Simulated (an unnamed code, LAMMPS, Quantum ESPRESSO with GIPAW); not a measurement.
# P8O20: 17O MQMAS, from peak positions to sites

The model is a phosphate glass of 28 atoms, P8O20, relaxed by DFT; shifts by GIPAW (PBE, against liquid water), field gradients by PAW. The triple-quantum MAS spectrum is simulated at 9.4 T (54.3 MHz, spin 5/2), sheared, with both axes in ppm so that δ_F1 = δ_iso − (10/17) δ_QIS and the centre of gravity δ_F2 = δ_iso + δ_QIS.

| ridge | atoms | δ_F1 (ppm) | δ_F2 (ppm) |
| --- | --- | --- | --- |
| 1 | 1 | 230.25 | -56.26 |
| 2 | 1 | 227.26 | -66.32 |
| 3 | 1 | 226.84 | -78.95 |
| 4 | 1 | 225.67 | -111.22 |
| 5 | 1 | 223.87 | -81.59 |
| 6 | 1 | 222.81 | -49.70 |
| 7 | 1 | 221.98 | -70.83 |
| 8 | 1 | 221.40 | -67.15 |
| 9 | 1 | 219.92 | -79.55 |
| 10 | 1 | 219.45 | -91.05 |
| 11 | 1 | 219.35 | -89.34 |
| 12 | 1 | 218.66 | -67.51 |
| 13 | 1 | 145.39 | 63.23 |
| 14 | 1 | 143.36 | 70.09 |
| 15 | 1 | 137.67 | 49.48 |
| 16 | 1 | 136.39 | 58.45 |
| 17 | 1 | 135.38 | 57.29 |
| 18 | 1 | 133.61 | 53.96 |
| 19 | 1 | 133.21 | 51.62 |
| 20 | 1 | 128.33 | 50.82 |

Q: What are the isotropic shift and the quadrupolar product behind each ridge?

δ_iso = (17 δ_F1 + 10 δ_F2) / 27 and δ_QIS = (17/27)(δ_F2 − δ_F1) = −6000 (P_Q/ν0)² ppm, with P_Q = |C_Q| (1 + η²/3)^½.

| ridge | δ_iso (ppm) | P_Q (MHz) | surroundings in the model | mean bond (Å) | bridge angle (°) |
| --- | --- | --- | --- | --- | --- |
| 1 | 124.1 | 9.41 | bridging P-O-P | 1.612 | 134 |
| 2 | 118.5 | 9.53 | bridging P-O-P | 1.614 | 133 |
| 3 | 113.6 | 9.72 | bridging P-O-P | 1.610 | 138 |
| 4 | 100.9 | 10.21 | bridging P-O-P | 1.595 | 149 |
| 5 | 110.7 | 9.72 | bridging P-O-P | 1.598 | 147 |
| 6 | 121.9 | 9.18 | bridging P-O-P | 1.617 | 135 |
| 7 | 113.5 | 9.51 | bridging P-O-P | 1.609 | 136 |
| 8 | 114.5 | 9.44 | bridging P-O-P | 1.606 | 134 |
| 9 | 109.0 | 9.62 | bridging P-O-P | 1.603 | 144 |
| 10 | 104.4 | 9.80 | bridging P-O-P | 1.604 | 146 |
| 11 | 105.0 | 9.77 | bridging P-O-P | 1.596 | 142 |
| 12 | 112.7 | 9.41 | bridging P-O-P | 1.608 | 137 |
| 13 | 115.0 | 5.04 | non-bridging P-O | 1.453 | - |
| 14 | 116.2 | 4.76 | non-bridging P-O | 1.455 | - |
| 15 | 105.0 | 5.22 | non-bridging P-O | 1.453 | - |
| 16 | 107.5 | 4.91 | non-bridging P-O | 1.453 | - |
| 17 | 106.5 | 4.91 | non-bridging P-O | 1.451 | - |
| 18 | 104.1 | 4.96 | non-bridging P-O | 1.454 | - |
| 19 | 103.0 | 5.02 | non-bridging P-O | 1.454 | - |
| 20 | 99.6 | 4.89 | non-bridging P-O | 1.453 | - |

The last columns come from the model and can't be read from the spectrum alone. Sites with P_Q over about 8 MHz are hard to excite and would be weak in a measured spectrum. By surroundings the 17O shifts are bridging P-O-P: 100.9 to 124.1; non-bridging P-O: 99.6 to 116.2 ppm. Over the 12 sites of class bridging P-O-P, δ_iso falls with the mean bridging angle, by 1.0 ppm for each degree (correlation -0.85). A cell this small, quenched at 20 K/ps, samples local units but gives no reliable shares of them. In tests on four oxide crystals this set-up gave field gradients 4 to 9 % above those of a second PAW code at oxygen, and 6 % below at Al in corundum. The k mesh (2×2×2, shifted) is coarse and was not converged for this cell. The reference line of 17O has a scatter of 5.0 ppm.

Measured cost of this study's runs, whether or not they are used above (PBE, P2O5, 28 atoms, k-mesh 2×2×2), on shared hosts:

| program | run | cutoff | hardware | wall time |
| --- | --- | --- | --- | --- |
| unnamed code | SCF and fields at the nuclei | 420 eV | 4 threads of Arm Neoverse V1 | 13 s |

Each time is that of one step. Some steps read the files of earlier runs, which need not all be listed here.

[Hosts, paths, dates, database ids (printed as entryN), source tags and the programs' standing remarks are cut or masked in the printed files.]

[Where a shifted k mesh is named, it is that of the shielding runs; field gradients and relaxations by the unnamed code can have run on the unshifted mesh.]

[This study's Quantum ESPRESSO runs used a patched development version (8.0dev).]
